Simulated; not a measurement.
# Equilibrium shape and Gibbs–Thomson shift of a small fcc calcium crystal

When calcium is evaporated onto a surface it does not wet, it first gathers in small crystals. Their faces decide which surface meets the surrounding gas, and their size decides how readily they lose atoms to larger neighbours. We ask which of the (100), (110) and (111) faces appear at equilibrium, how they share the area, and how far the chemical potential is raised in a crystal of chosen size.

## From surface energies to a shape

Let face i have surface energy γᵢ, area Aᵢ and distance hᵢ from the centre. We treat the crystal as a continuum, give edges and corners no energy of their own, and neglect elastic strain. Equilibrium then makes the total surface energy stationary at fixed volume V, with a Lagrange multiplier λ:

∂/∂hⱼ (Σᵢ γᵢAᵢ − λV) = 0

Moving face j outwards adds volume at the rate ∂V/∂hⱼ = Aⱼ. Hence ∂Aᵢ/∂hⱼ = ∂Aⱼ/∂hᵢ, both being the same second derivative of V. Areas scale as the square of length, so Σᵢ hᵢ ∂Aⱼ/∂hᵢ = 2Aⱼ. The condition is therefore met by

γᵢ = λhᵢ/2

This is Wulff's rule: the distance of a face from the centre is proportional to its surface energy. A face appears only if its plane cuts the body bounded by the others.

The multiplier is the surface energy gained per unit of added volume. For an atom of volume Ω it gives the Gibbs–Thomson shift, the same for every face present:

Δμ = λΩ = 2γᵢΩ/hᵢ

## The truncated octahedron

Write h for h₁₁₁. The eight {111} planes bound an octahedron with faces of side √6 h, corners at √3 h along ⟨100⟩ and edge midpoints at √(3/2) h along ⟨110⟩. So (100) appears if γ₁₀₀/γ₁₁₁ < √3. With the edge midpoints still in place, (110) appears if γ₁₁₀/γ₁₁₁ < √(3/2).

Cutting a corner at h₁₀₀ removes a pyramid of height

t = √3 h − h₁₀₀

The cut leaves a square of area 2t² and takes a triangle of side √2 t from each of four octahedron faces. With all six corners cut,

A₁₀₀ = 6 × 2t²

A₁₁₁ = 8 × (√3/4) × (6h² − 3 × 2t²)

These hold while neighbouring squares do not meet, that is for t < (√3/2) h. They leave out any (110) faces.

## The numbers for calcium

| quantity | symbol | value | unit | origin |
| --- | --- | --- | --- | --- |
| surface energy of (100), intercept of E(N) over unrelaxed slabs | γ_100 | 0.464 | J/m² | computed [1] |
| surface energy of (110), intercept of E(N) over unrelaxed slabs | γ_110 | 0.543 | J/m² | computed [1] |
| surface energy of (111), intercept of E(N) over unrelaxed slabs | γ_111 | 0.464 | J/m² | computed [1] |
| volume an atom | Ω | 43.44 | Å³ | from the measured lattice constant |
| distance of the (111) faces from the centre | h | 3 | nm | chosen condition |
| temperature | T | 600 | K | chosen condition |

[1] Computed: unnamed code, plane-wave DFT, PBE, built-in PAW.

Constants: e = 1.6022×10⁻¹⁹ C; k_B = 8.6173×10⁻⁵ eV/K.

The surface energies come from slabs of N layers with unrelaxed, clean faces. Each is the intercept of a straight line through the energies of the four thickest slabs; thinner ones were left out because their two faces still interact.

The ratios that fix the shape are

r = γ₁₀₀/γ₁₁₁ = 0.464/0.464 = 1.000

q = γ₁₁₀/γ₁₁₁ = 0.543/0.464 = 1.170

Both conditions are met, so all three families appear. The (110) planes only shave the edges, since q lies about 5 % below its limit, and we first work the body without them. In units of h and h²,

t = √3 − 1.000 = 0.732

A₁₀₀ = 6 × 2 × 0.732² = 6.43

A₁₁₁ = 8 × (√3/4) × (6 − 3 × 2 × 0.732²) = 9.648

The depth t is within the limit for separate squares. The share of (100) is

x₁₀₀ = 100 × 6.43/(6.43 + 9.648) = 40.0 %

and the area-weighted mean surface energy, which here must equal the common value of the two faces, is

γ̄ = (6.43 × 0.464 + 9.648 × 0.464)/(6.43 + 9.648) = 7.460/16.08 = 0.464 J/m²

The full body is found numerically. We take the 6 + 12 + 8 planes of the three families at distances proportional to γ, keep those intersections of three planes that lie outside none of the others, and add up the areas of the polygons they form.

Shares of area in the full construction (numerical Wulff construction):

| face | share (%) |
| --- | --- |
| (111) | 54.6 |
| (100) | 39.7 |
| (110) | 5.69 |

For (111) faces 3 nm from the centre, with 1 Å³ = 10⁻³⁰ m³,

Δμ = 2γ₁₁₁Ω/h = 2 × 0.464 × 43.44 × 10⁻³⁰/(3 × 10⁻⁹) J, divided by 1.6022 × 10⁻¹⁹ J/eV = 83.9 meV

At 600 K, where calcium is still fcc, the vapour pressure (ideal vapour) or solubility (dilute solution) rises over that of a large crystal by

p/p∞ = exp(Δμ/k_BT) = exp[0.0839/(8.6173×10⁻⁵ × 600)] = 5.07

## Could the ratio be had from geometry alone?

A common estimate takes the binding energy of an atom as proportional to √Z, with Z its number of nearest neighbours. An atom has 12 in the bulk, 9 in a (111) face and 8 in a (100) face. The areas per surface atom are (√3/4)a² and a²/2, so

r_bb = (1 − √(8/12))/(1 − √(9/12)) × √3/2 = 1.19

| quantity | by hand | reference | unit | hand value less reference |
| --- | --- | --- | --- | --- |
| share of (100) | 40.0 | 39.7 (a) | % | +0.30 |
| mean surface energy | 0.464 | 0.468 (a) | J/m² | −0.0040 (−0.9 %) |
| ratio of (100) to (111), broken bonds | 1.19 | 1.00 (b) | – | +0.190 (+19.0 %) |

(a) Numerical Wulff construction with all three families of faces and the same energies.

(b) Full calculation: the ratio of the slab values in the data.

## What the comparison shows

The first two references use the same surface energies as the estimate, so they test only the neglect of (110). The share of (100) hardly notices it, because the new faces merely nick the corners of the squares. Nearly all their area comes from (111), whose share falls from about 60 % to 54.6 %. The mean energy is slightly low because the costlier (110) faces are missing from the average. The shift Δμ is unaffected, being fixed by γ₁₁₁ and h₁₁₁.

The bond count misses by far more than the few per cent one might doubt in the slab ratio. Relaxation would not help: it favours the more open (100) face and would widen the gap. One cause can be argued from the lattice. Per surface atom, (111) cuts three second-neighbour bonds and (100) only two, on a larger area, so including them lowers the ratio. They would need a substantial fraction of the first-neighbour strength to close the gap alone. We conjecture that the rest reflects the spread-out valence electrons of calcium, which are poorly described by local bonds.

## Using the result

On an image of a clean crystal, one would look for large (111) and (100) faces with narrow (110) strips between them. The shares should not be read closely: a rise of 1 % in r takes roughly 1.4 points from (100), and an error of about 5 % in q can remove the (110) strips. Heat rounds the edges, a support truncates the body, and adsorbates, hard to avoid on so reactive a metal, can reorder the faces. At h = 3 nm one atomic layer, roughly 0.3 nm, is already a tenth of h. A test of the ratios therefore needs a much larger crystal.

For coarsening or evaporation, the useful result is that such a crystal loses atoms about five times as readily as a large one. PBE tends to give surface energies too low. If γ₁₁₁ were 10 % higher, the factor would rise by some 15–20 %; the fall of surface free energy with temperature acts the other way, and edge and corner atoms add a further uncertainty at this size. That is good enough to judge whether small crystals will disappear in favour of large ones during an anneal, but not to deduce a particle size from a measured evaporation rate.

Wall times in the study that this comes from, which may hold more runs than are used here (SCF, PBE, Ca, 1 to 13 atoms, cutoff 420 eV), on shared hosts:

| k-mesh | hardware | runs | wall time |
| --- | --- | --- | --- |
| 8×10×1 to 10×10×1 | 2 threads of Arm Neoverse N1 | 18 | 13 s to 8.7 min each |
| 12×12×1 | 2 threads of Arm Neoverse V2 | 9 | 3 s to 2.1 min each |
